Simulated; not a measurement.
# Dielectric response of Na2S (110) films

How well do thin antifluorite Na2S (110) films screen a perpendicular field?

Calculated with an electronic-structure code; plane-wave DFT, PBE, built-in PAW (set soft_1); PAW set soft_1, in the first sound run; inputs show where later runs differ.

**1. Set-up**

The cell holds 12 atoms: 4 S and 8 Na. Its edges and angles: a = 4.624 Å, b = 6.540 Å, c = 24.937 Å, α = 90.0°, β = 90.0°, γ = 90.0°. It derives from Na2S (antifluorite Na2S). Vacuum lies along c.

**2. Relaxing the slab, 12 atoms, units 4**

The structure is relaxed first, because levels and dipoles at a surface follow the positions of the outer atoms.

File input.yaml:

```yaml
crystal:
  lattice:
    - [4.62447835, 0.0, 0.0]
    - [0.0, 6.54, 0.0]
    - [0.0, 0.0, 24.9367175234]
  atoms:
    - { symbol: S, position: [0.5, 0.5, 0.3609135802] }
    - { symbol: Na, position: [0.0, 0.75, 0.3609135802] }
    - { symbol: Na, position: [0.0, 0.25, 0.3609135802] }
    - { symbol: S, position: [0.0, 0.0, 0.4536378601] }
    - { symbol: Na, position: [0.5, 0.25, 0.4536378601] }
    - { symbol: Na, position: [0.5, 0.75, 0.4536378601] }
    - { symbol: S, position: [0.5, 0.5, 0.5463621399] }
    - { symbol: Na, position: [0.0, 0.75, 0.5463621399] }
    - { symbol: Na, position: [0.0, 0.25, 0.5463621399] }
    - { symbol: S, position: [0.0, 0.0, 0.6390864198] }
    - { symbol: Na, position: [0.5, 0.25, 0.6390864198] }
    - { symbol: Na, position: [0.5, 0.75, 0.6390864198] }
kpoints:
  mp_grid: { grid: [6, 4, 1] }
hamiltonian:
  xc: pbe
  pseudopotentials: { kind: paw, paw: { folder: soft_1 } }
scf:
  occupations: { method: fixed }
  convergence: { dr2_threshold: 1.0e-09 }
efield:
  axis: 3
  dipole_correction: true
  ramp_position: 0.97
  ramp_width: 0.06
relax:
  f_tol: 0.003
  max_steps: 100
output:
  eigenvalues: true
  write_potential: true
  write_density: true
  volumetric_format: npy
```

Command:

```sh
> dft run input.yaml --threads 4 --pin off --max-ram 8192MiB --backend cpu --events-out ev --progress --plain --runs-dir out
```

Numbers of over 12 decimals in the logs are rounded to 6 here.

What it wrote:

```text
Engine: dft, aarch64-unknown-linux-gnu
Pseudopotentials: kind: paw
Pseudopotential: S, paw, valence charge 6, recommended cutoff 420 eV (normal), soft_1/S.paw
Pseudopotential: Na, paw, valence charge 9, recommended cutoff 420 eV (normal), soft_1/Na.paw
Functional definition: PBE
  parameter kappa = 0.804
  parameter beta = 0.066725
  exchange = pbe_x(kappa = kappa, mu = beta*pi^2/3)
  correlation = pbe_c(beta = beta)
Crystal: 12 atoms, lattice volume = 754.188 Å³
Basis set: ecut = 420 eV, 14745 PW (Γ), exchange–correlation on 64×90×360 points (8 copies of the dense FFT grid, shifted against one another)
Bands: 60, of which v1, the nominal top of the filled ones, is band 48 counted from 1 (47 counted from 0)
Symmetry: 4 space group operations
k-points: 12 of 24
Non-local potential: S, projectors of the file, l = 0: 2, l = 1: 2, l = 2: 1
Non-local potential: Na, projectors of the file, l = 0: 3, l = 1: 2, l = 2: 1
PAW form: soft (Blöchl's): semilocal exchange-correlation on the pseudo side does not see the compensation charge
PAW one-centre angular grid: S, 110 points (default); XC on 64 Gauss nodes
PAW one-centre angular grid: Na, 110 points (default); XC on 64 Gauss nodes
Initial density: superposition of atomic densities (neutral atoms: chi_scale 0, normalization atom)
Initial wavefunctions: pseudopotential atomic-orbital guess
Functional: x = pbe(κ = 0.804, μ = 0.219515), c = pbe(β = 0.066725)
SCF iter   1: F=—  HF=-15516.108565 eV  |F-HF|=—  |Δ(HF+E_count)|=         —  Δρ=2.52e-2  dr2=1.55e1  ethr=3.10e-3  p=0.000 e·Å  D=2.06e-15 V/Å  ΔV_dip=-0.00 eV  dr2_dipole=5.32e-10  V_vac-E_F(+/−)=8.81/8.81 eV  ⟨swp⟩=5.8  Hψ=2695  notcnv=0  defer=112
efield: sawtooth ramp at fractional position 0.9700 (set: `efield.ramp_position`, or a place that a band, a saddle search or an elastic batch's reference lends), width 0.0600; the density the first Hamiltonian is built on has a dipole p = 0.000 e·Å; the dipole correction subtracts the counter field D = 2.06e-15 V/Å, which shifts the + side's vacuum level by -0.00 eV against the − side's; the planar-averaged density in the ramp window peaks in size at 5.8e-7 e/Å³
preconditioner: auto → Resta (q_TF=auto, 1.935 Å⁻¹)  ε∞=1.6  [insulator: Δε(μ)=3.638 eV  Ē_g=9.922 eV  n_scr=92 (ndim 8)  ℏωp=7.6 eV  f_vac=0.553  ε∞_Penn≈1.6  vacuum switching on, ρ_ref=7.1e-3 e/Å³]
SCF iter   2: F=—  HF=-15511.025078 eV  |F-HF|=—  |Δ(HF+E_count)|=    5.08e0  Δρ=9.76e-3  dr2=9.24e-1  ethr=3.10e-3  p=0.000 e·Å  D=2.75e-6 V/Å  ΔV_dip=-0.00 eV  dr2_dipole=3.38e-10  V_vac-E_F(+/−)=5.42/5.42 eV  ⟨swp⟩=3.7  Hψ=1187  notcnv=0  defer=120
density mixer auto → msr1: gapped (density of states about μ 0.09 of a free-electron gas's, 92 screened modes)
SCF iter   3: F=—  HF=-15510.924825 eV  |F-HF|=—  |Δ(HF+E_count)|=   1.00e-1  Δρ=4.62e-3  dr2=2.34e-1  ethr=9.62e-4  p=0.000 e·Å  D=1.22e-6 V/Å  ΔV_dip=-0.00 eV  dr2_dipole=1.43e-10  V_vac-E_F(+/−)=4.94/4.94 eV  ⟨swp⟩=2.2  Hψ=672  notcnv=0  defer=120
SCF iter   4: F=—  HF=-15510.948173 eV  |F-HF|=—  |Δ(HF+E_count)|=   2.33e-2  Δρ=1.19e-3  dr2=3.74e-2  ethr=2.44e-4  p=0.000 e·Å  D=3.08e-6 V/Å  ΔV_dip=-0.00 eV  dr2_dipole=5.57e-10  V_vac-E_F(+/−)=4.53/4.53 eV  ⟨swp⟩=3.0  Hψ=877  notcnv=0  defer=120
SCF iter   5: F=—  HF=-15510.940982 eV  |F-HF|=—  |Δ(HF+E_count)|=   7.19e-3  Δρ=3.68e-4  dr2=1.30e-3  ethr=3.89e-5  p=-0.000 e·Å  D=-1.24e-6 V/Å  ΔV_dip=0.00 eV  dr2_dipole=4.13e-11  V_vac-E_F(+/−)=4.50/4.50 eV  ⟨swp⟩=3.0  Hψ=1020  notcnv=0  defer=120
SCF iter   6: F=—  HF=-15510.942057 eV  |F-HF|=—  |Δ(HF+E_count)|=   1.07e-3  Δρ=9.70e-5  dr2=1.15e-4  ethr=1.35e-6  p=0.000 e·Å  D=1.18e-6 V/Å  ΔV_dip=-0.00 eV  dr2_dipole=1.09e-10  V_vac-E_F(+/−)=4.50/4.50 eV  ⟨swp⟩=2.1  Hψ=865  notcnv=0  defer=120
SCF iter   7: F=—  HF=-15510.942110 eV  |F-HF|=—  |Δ(HF+E_count)|=   5.32e-5  Δρ=2.73e-5  dr2=1.27e-5  ethr=1.20e-7  p=-0.000 e·Å  D=-1.55e-6 V/Å  ΔV_dip=0.00 eV  dr2_dipole=9.95e-11  V_vac-E_F(+/−)=4.51/4.51 eV  ⟨swp⟩=2.0  Hψ=840  notcnv=0  defer=119
SCF iter   8: F=—  HF=-15510.942115 eV  |F-HF|=—  |Δ(HF+E_count)|=   4.99e-6  Δρ=1.31e-5  dr2=2.10e-6  ethr=1.33e-8  p=0.000 e·Å  D=1.76e-6 V/Å  ΔV_dip=-0.00 eV  dr2_dipole=1.06e-10  V_vac-E_F(+/−)=4.50/4.50 eV  ⟨swp⟩=2.0  Hψ=840  notcnv=0  defer=114
SCF iter   9: F=—  HF=-15510.942128 eV  |F-HF|=—  |Δ(HF+E_count)|=   1.23e-5  Δρ=2.78e-6  dr2=8.64e-8  ethr=2.19e-9  p=-0.000 e·Å  D=-1.50e-6 V/Å  ΔV_dip=0.00 eV  dr2_dipole=7.87e-11  V_vac-E_F(+/−)=4.50/4.50 eV  ⟨swp⟩=2.0  Hψ=878  notcnv=0  defer=108
SCF iter  10: F=—  HF=-15510.942128 eV  |F-HF|=—  |Δ(HF+E_count)|=   1.31e-7  Δρ=1.04e-6  dr2=7.44e-9  ethr=9.00e-11  p=0.000 e·Å  D=2.65e-6 V/Å  ΔV_dip=-0.00 eV  dr2_dipole=2.63e-10  V_vac-E_F(+/−)=4.50/4.50 eV  ⟨swp⟩=2.3  Hψ=1152  notcnv=0  defer=108
iter 11 did not close the SCF: its close was put off until two iterations running show no level that it waits for move by more than its bar (scf_convergence_deferred on its scf_iter line)
SCF iter  11: F=-15510.942128 eV  HF=-15510.942128 eV  |F-HF|=5.73e-10  |Δ(HF+E_count)|=   2.61e-9  Δρ=2.17e-7  dr2=8.67e-10  ethr=1.04e-12  p=-0.000 e·Å  D=-2.04e-6 V/Å  ΔV_dip=0.00 eV  dr2_dipole=1.66e-10  V_vac-E_F(+/−)=4.50/4.50 eV  ⟨swp⟩=24.5  Hψ=6018  notcnv=0
iter 12 did not close the SCF: its close was put off until two iterations running show no level that it waits for move by more than its bar (scf_convergence_deferred on its scf_iter line)
SCF iter  12: F=-15510.942128 eV  HF=-15510.942128 eV  |F-HF|=1.58e-10  |Δ(HF+E_count)|=  3.64e-12  Δρ=8.92e-8  dr2=1.79e-10  ethr=1.00e-12  p=0.000 e·Å  D=1.07e-6 V/Å  ΔV_dip=-0.00 eV  dr2_dipole=4.69e-11  V_vac-E_F(+/−)=4.50/4.50 eV  ⟨swp⟩=6.0  Hψ=3542  notcnv=0
SCF iter  13: F=-15510.942128 eV  HF=-15510.942128 eV  |F-HF|=1.46e-11  |Δ(HF+E_count)|=  1.64e-11  Δρ=2.96e-8  dr2=9.09e-12  ethr=1.00e-12  p=0.000 e·Å  D=1.14e-7 V/Å  ΔV_dip=-0.00 eV  dr2_dipole=4.94e-13  V_vac-E_F(+/−)=4.50/4.50 eV  ⟨swp⟩=5.9  Hψ=3356  notcnv=0
SCF 1 converged in 13 iterations: F = -15510.942128 eV  dr2 = 9.09e-12
  greatest PAW one-centre occupation: 0.999 electrons in one spin orbital (limit 2), on the Na atom at site 2 (counted from 0), in its partial waves of l = 0
relax step   1: F+E_penalty+E_count = -15510.94212776 eV  Δ(F+E_penalty+E_count) = +0.000e0 eV  max|allowed force component| = 4.957e-1 eV/Å  Δτ_max = 0.0000 Å  (13 SCF iters, accepted)
Initial density: handed on by an earlier stage of this run
Initial wavefunctions: those handed on with the density
iter 1 solved again at ethr=8.49e-5 eV; its pass at ethr=3.10e-3 eV (dr2=8.15e-2 eV) is discarded
[...]
relax step   4: F+E_penalty+E_count = -15511.12536861 eV  Δ(F+E_penalty+E_count) = -2.649e-4 eV  max|allowed force component| = 3.253e-3 eV/Å  Δτ_max = 0.0060 Å  (7 SCF iters, accepted)
SCF iter   1: F=—  HF=-15511.125369 eV  |F-HF|=—  |Δ(HF+E_count)|=         —  Δρ=1.98e-5  dr2=1.20e-5  ethr=1.55e-7  p=0.000 e·Å  D=3.16e-9 V/Å  ΔV_dip=-0.00 eV  dr2_dipole=2.51e-15  V_vac-E_F(+/−)=4.57/4.57 eV  ⟨swp⟩=2.0  Hψ=1088  notcnv=0  defer=113
efield: sawtooth ramp at fractional position 0.9700 (set: `efield.ramp_position`, or a place that a band, a saddle search or an elastic batch's reference lends), width 0.0600; the density the first Hamiltonian is built on has a dipole p = 0.000 e·Å; the dipole correction subtracts the counter field D = 3.16e-9 V/Å, which shifts the + side's vacuum level by -0.00 eV against the − side's; the planar-averaged density in the ramp window peaks in size at 1.6e-6 e/Å³
preconditioner: auto → Resta (q_TF=auto, 1.935 Å⁻¹)  ε∞=1.9  [insulator: Δε(μ)=2.272 eV  Ē_g=8.040 eV  n_scr=92 (ndim 8)  ℏωp=7.6 eV  f_vac=0.613  ε∞_Penn≈1.9  vacuum switching on, ρ_ref=4.7e-3 e/Å³]
SCF iter   2: F=—  HF=-15511.125362 eV  |F-HF|=—  |Δ(HF+E_count)|=   7.12e-6  Δρ=8.53e-6  dr2=1.09e-6  ethr=1.25e-8  p=-0.000 e·Å  D=-1.47e-8 V/Å  ΔV_dip=0.00 eV  dr2_dipole=6.56e-15  V_vac-E_F(+/−)=4.57/4.57 eV  ⟨swp⟩=2.2  Hψ=972  notcnv=0  defer=73  κ⁻¹=1.0e0(r=1)
density mixer auto → broyden: gapped, where msr1 would fit the directions that read negative (density of states about μ 0.07 of a free-electron gas's, 92 screened modes)
SCF iter   3: F=—  HF=-15511.125375 eV  |F-HF|=—  |Δ(HF+E_count)|=   1.37e-5  Δρ=4.02e-6  dr2=1.69e-7  ethr=1.14e-9  p=0.000 e·Å  D=4.66e-10 V/Å  ΔV_dip=-0.00 eV  dr2_dipole=2.94e-19  V_vac-E_F(+/−)=4.57/4.57 eV  ⟨swp⟩=2.0  Hψ=785  notcnv=0  defer=73  κ⁻¹=3.1e-2(r=2)
SCF iter   4: F=—  HF=-15511.125375 eV  |F-HF|=—  |Δ(HF+E_count)|=   2.82e-8  Δρ=9.40e-7  dr2=8.17e-9  ethr=1.76e-10  p=0.000 e·Å  D=1.18e-9 V/Å  ΔV_dip=-0.00 eV  dr2_dipole=8.77e-16  V_vac-E_F(+/−)=4.57/4.57 eV  ⟨swp⟩=2.0  Hψ=823  notcnv=0  defer=73  κ⁻¹=4.1e-3(r=3)
SCF iter   5: F=—  HF=-15511.125375 eV  |F-HF|=—  |Δ(HF+E_count)|=   1.72e-8  Δρ=4.10e-7  dr2=1.22e-9  ethr=1.04e-12  p=-0.000 e·Å  D=-5.24e-9 V/Å  ΔV_dip=0.00 eV  dr2_dipole=1.79e-15  V_vac-E_F(+/−)=4.57/4.57 eV  ⟨swp⟩=12.9  Hψ=4540  notcnv=0  κ⁻¹=1.4e-4(r=4)
iter 6 did not close the SCF: its close was put off until two iterations running show no level that it waits for move by more than its bar (scf_convergence_deferred on its scf_iter line)
SCF iter   6: F=-15511.125375 eV  HF=-15511.125375 eV  |F-HF|=1.13e-10  |Δ(HF+E_count)|=   5.74e-9  Δρ=8.98e-8  dr2=7.42e-11  ethr=1.04e-12  p=0.000 e·Å  D=8.63e-9 V/Å  ΔV_dip=-0.00 eV  dr2_dipole=1.34e-15  V_vac-E_F(+/−)=4.57/4.57 eV  ⟨swp⟩=10.5  Hψ=3752  notcnv=0  κ⁻¹=3.9e-5(r=5)
iter 7 did not close the SCF: its close was put off until two iterations running show no level that it waits for move by more than its bar (scf_convergence_deferred on its scf_iter line)
SCF iter   7: F=-15511.125375 eV  HF=-15511.125375 eV  |F-HF|=1.24e-10  |Δ(HF+E_count)|=  3.64e-12  Δρ=3.41e-8  dr2=8.05e-12  ethr=1.00e-12  p=0.000 e·Å  D=2.43e-9 V/Å  ΔV_dip=-0.00 eV  dr2_dipole=5.16e-18  V_vac-E_F(+/−)=4.57/4.57 eV  ⟨swp⟩=6.4  Hψ=3080  notcnv=0  κ⁻¹=4.9e-7(r=6)
SCF iter   8: F=-15511.125375 eV  HF=-15511.125375 eV  |F-HF|=7.64e-11  |Δ(HF+E_count)|=  1.71e-10  Δρ=6.55e-9  dr2=7.51e-13  ethr=1.00e-12  p=0.000 e·Å  D=3.44e-9 V/Å  ΔV_dip=-0.00 eV  dr2_dipole=4.71e-17  V_vac-E_F(+/−)=4.57/4.57 eV  ⟨swp⟩=5.5  Hψ=2987  notcnv=0
SCF 5 converged in 8 iterations: F = -15511.125375 eV  dr2 = 7.51e-13
relax step   5: F+E_penalty+E_count = -15511.12537542 eV  Δ(F+E_penalty+E_count) = -6.802e-6 eV  max|allowed force component| = 1.592e-4 eV/Å  Δτ_max = 0.0011 Å  (8 SCF iters, accepted)
WARN: The output density's exchange-correlation potential varies sharply where the density is thin. Do not read a vacuum level from v_tot or v_xc, or from such a field of the output density. On a cell that repeats whose density bears no net charge and no dipole along the vacuum's axis use v_es (v_loc + v_h of the components); under efield.dipole_correction with no amplitude use v_es + v_field, which holds any externa [...]
SCF converged after 8 iterations
Stability not checked: this state was not tested for a lower state beside it, because the mixer in use, unlike msr1, does not test its closes by its own steps (another_mixer; see scf.mixing.algorithm and scf.lower_state_search)
Free energy (F): -15511.125375 eV
Harris-Foulkes:  -15511.125375 eV  (|F-HF|=7.64e-11)
Internal energy: -15511.125375 eV  (E = F + TS)
E sigma→0 (E₀):  -15511.125375 eV
Fermi energy:    -2.047429 eV
Dipole field:    D = -0.000000 V/Å  (p = -0.000000 e·Å, saw-weighted, corrected)
Work function:   Φ+ = 4.5671 eV   Φ− = 4.5671 eV
Levels:          The Fermi level and band energies are counted from a zero that moves with the ramp; work functions are not
--- Per-component energies (eV) ---
  E_band       = -2183.267053
  E_kinetic    = 1332.113357
  E_local      = -59979.206025  (includes V_loc(G=0)·N_el)
  E_nonlocal   = 2363.619788
  E_hartree    = 27821.904123
  E_xc         = -655.699894
  E_vxc        = -716.369984  (∫ρ·V_xc dr)
  E_paw        = -4780.044036  (= ΣΔE_a)
  E_vpaw       = -827.232556  (= ΣTr[D̂ρ^β])
  E_aug_tail   = 0.000136  (compensation charges beyond the density's cutoff)
  E_efield     = 0.000000  (sawtooth field / dipole correction)
  E_vefield    = 0.000000  (∫n·V_field dr)
  E_ewald      = 18386.187175
  E_smearing   = -0.000000  (= −TS)
  E_closure    = 0.000000  (closes the sum)
  Σ components = -15511.125375   (vs F -15511.125375, Δ=0.00e0)
--- Forces (eV/Å), atoms counted from 1 ---
  atom   1  S     -0.00000000     0.00000000    -0.00004820
  atom   2  Na     0.00000000     0.00015921     0.00005572
  atom   3  Na    -0.00000000    -0.00015921     0.00005572
  atom   4  S     -0.00000000     0.00000000    -0.00013782
  atom   5  Na     0.00000000    -0.00001262     0.00013539
  atom   6  Na    -0.00000000     0.00001262     0.00013539
  atom   7  S      0.00000000    -0.00000000     0.00013788
  atom   8  Na     0.00000000    -0.00001261    -0.00013542
  atom   9  Na    -0.00000000     0.00001261    -0.00013542
  atom  10  S     -0.00000000     0.00000000     0.00004825
  atom  11  Na     0.00000000     0.00015920    -0.00005574
  atom  12  Na    -0.00000000    -0.00015920    -0.00005574
  max |Σ_I F_I| component: 1.41e-8 eV/Å
--- Band table (eV; the first three rows and the last of 12) ---
  k-point 0: bands = [... 44 lower, -2.2528, -2.1433, -2.1211, -2.1158, 0.2247, 0.8218, 1.9251, 1.9689, ... 8 higher]
  k-point 1: bands = [... 44 lower, -2.1595, -2.1559, -2.1386, -2.1251, 0.7248, 1.0732, 2.0097, 2.0975, ... 8 higher]
  k-point 2: bands = [... 44 lower, -2.1808, -2.1808, -2.1314, -2.1314, 1.4785, 1.4785, 1.9761, 1.9761, ... 8 higher]
  k-point 11: bands = [... 44 lower, -2.2000, -2.2000, -2.0938, -2.0938, 2.0360, 2.0360, 2.7875, 2.7875, ... 8 higher]
--- Relaxed structure (5 steps of the walk, 5 accepted, 0 SCFs on fresh bases) ---
  F+E_penalty+E_count = -15511.12537542 eV   max|allowed force component| = 1.592e-4 eV/Å
  atoms:
    - { symbol: S, position: [0.5, 0.500000, 0.364235] }
    - { symbol: Na, position: [1.6647710840602326e-18, 0.728794, 0.362868] }
    - { symbol: Na, position: [-1.6647710840602356e-18, 0.271206, 0.362868] }
    - { symbol: S, position: [0, 0, 0.450169] }
    - { symbol: Na, position: [0.5, 0.250659, 0.454139] }
    - { symbol: Na, position: [0.5, 0.749341, 0.454139] }
    - { symbol: S, position: [0.5, 0.500000, 0.549831] }
    - { symbol: Na, position: [0, 0.750659, 0.545861] }
    - { symbol: Na, position: [0, 0.249341, 0.545861] }
    - { symbol: S, position: [0, 0, 0.635765] }
    - { symbol: Na, position: [0.5, 0.228794, 0.637132] }
    - { symbol: Na, position: [0.5, 0.771206, 0.637132] }
```

Run time: 76 s. Hardware: 4 threads of Arm Neoverse V1, shared host; peak memory 1.4 GiB; 5 min of CPU time.

Step by step:

```
step  energy less that of the first step (eV)  largest force component (eV/Å)
   1                                   0.0000                          0.4957
   2                                  -0.1765                          0.0680
   3                                  -0.1830                          0.0250
   4                                  -0.1832                          0.0033
   5                                  -0.1832                          0.0002
```

Forces are held to the 4 operations that the run works with; a distortion that breaks them can't arise in this run.

The atoms that moved most (Å):

```csv
atom,dx,dy,dz,length
Na3,0.000,0.139,0.049,0.147
Na2,0.000,-0.139,0.049,0.147
Na11,0.000,-0.139,-0.049,0.147
Na12,0.000,0.139,-0.049,0.147
S4,0.000,0.000,-0.087,0.087
S7,0.000,0.000,0.087,0.087
S10,0.000,0.000,-0.083,0.083
S1,0.000,0.000,0.083,0.083
```

Final coordinates:

```cif
data_structure
_symmetry_space_group_name_H-M 'P 1'
_symmetry_Int_Tables_number 1
_cell_length_a 4.6245
_cell_length_b 6.5400
_cell_length_c 24.9367
_cell_angle_alpha 90.000
_cell_angle_beta 90.000
_cell_angle_gamma 90.000
_cell_volume 754.19
loop_
_atom_site_label
_atom_site_type_symbol
_atom_site_fract_x
_atom_site_fract_y
_atom_site_fract_z
_atom_site_occupancy
S1 S 0.50000 0.50000 0.36424 1
Na2 Na 0.00000 0.72879 0.36287 1
Na3 Na 0.00000 0.27121 0.36287 1
S4 S 0.00000 0.00000 0.45017 1
Na5 Na 0.50000 0.25066 0.45414 1
Na6 Na 0.50000 0.74934 0.45414 1
S7 S 0.50000 0.50000 0.54983 1
Na8 Na 0.00000 0.75066 0.54586 1
Na9 Na 0.00000 0.24934 0.54586 1
S10 S 0.00000 0.00000 0.63576 1
Na11 Na 0.50000 0.22879 0.63713 1
Na12 Na 0.50000 0.77121 0.63713 1
```

Numbers from this step:

```
gap on the k-mesh             : 2.272 eV
dipole along the normal       : -5.47e-9 e·Å
ionisation energy, upper face : 4.567 eV
electron affinity, upper face : 2.295 eV
```

Running mean over 2.312 Å of the planar mean; the ramp of the sawtooth is left out. The electron's electrostatic potential energy less the highest filled level by z:

| z (Å) | electron's electrostatic potential energy less the highest filled level (eV) |
| --- | --- |
| 4 | 4.57 |
| 5 | 4.56 |
| 6 | 4.54 |
| 7 | 4.23 |
| 8 | 1.19 |
| 9 | -0.851 |
| 10 | -1.08 |
| 11 | -0.836 |
| 12 | -0.753 |
| 13 | -0.763 |
| 14 | -0.846 |
| 15 | -1.07 |
| 16 | -0.831 |
| 17 | 1.49 |
| 18 | 4.28 |
| 19 | 4.54 |
| 20 | 4.56 |
| 21 | 4.57 |

The relaxation took 5 steps and lowered the energy by 0.18 eV; the largest force on the free atoms ends at 1.6e-4 eV/Å.

The gap is 2.27 eV, with the valence edge 4.57 eV and the conduction edge 2.29 eV under the upper vacuum level.

[end of part 1 of 5]

[Logs are printed without paths, hosts, clocks, repeated set-up lines and the standing remarks that a program may print on its own settings, such as how far it seeks lower states.]

[Hosts, paths, dates, database ids (printed as entryN), source tags and the programs' standing remarks are cut or masked in the printed files.]

[Maps of the electrostatic potential energy from the program leave out the sawtooth potential of an applied field or a dipole correction, so their vacuum need not be flat; planar profiles and work functions include it.]
